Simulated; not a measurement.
Computed results, one entry a study.

**A hypothetical structure for LiCd2**

Symmetry: Fd-3m, No. 227, cubic system. The conventional cell has a = 8.194 Å, b = 8.194 Å, c = 8.194 Å, α = 90.00°, β = 90.00°, γ = 90.00°. Cd has 6 Cd at 2.90 Å and 6 Li at 3.40 Å nearest. Nearest to Li lie 12 Cd at 3.40 Å. Farther neighbours are not listed.

```yaml
method: DFT, PBE, plane-wave PAW, files of the set soft_1, scalar-relativistic, no spin, cell and ions relaxed at zero pressure; PAW set soft_1
program: unnamed code
settings: cutoff 420 eV, 6×6×6 k-mesh, Fermi-Dirac occupations, smearing width 0.05 eV, PAW set soft 1
cost: 1 run, 5.3 s in all on 4 threads of Arm Neoverse V2, shared host (the runs of this entry)
space_group_relaxed: Fd-3m
conventional_cell: a = 8.194, b = 8.194, c = 8.194 Å; α = 90.0°, β = 90.0°, γ = 90.0°
volume_per_atom: 22.92 Å³ (guess 19.40)
```

LiCd2 relaxes to Fd-3m with a = 8.194, b = 8.194 and c = 8.194 Å. The guessed volume was 15 % too small.

[Logs are printed without paths, hosts, clocks, repeated set-up lines and the standing remarks that a program may print on its own settings, such as how far it seeks lower states.]

[Hosts, paths, dates, database ids (printed as entryN), source tags and the programs' standing remarks are cut or masked in the printed files.]
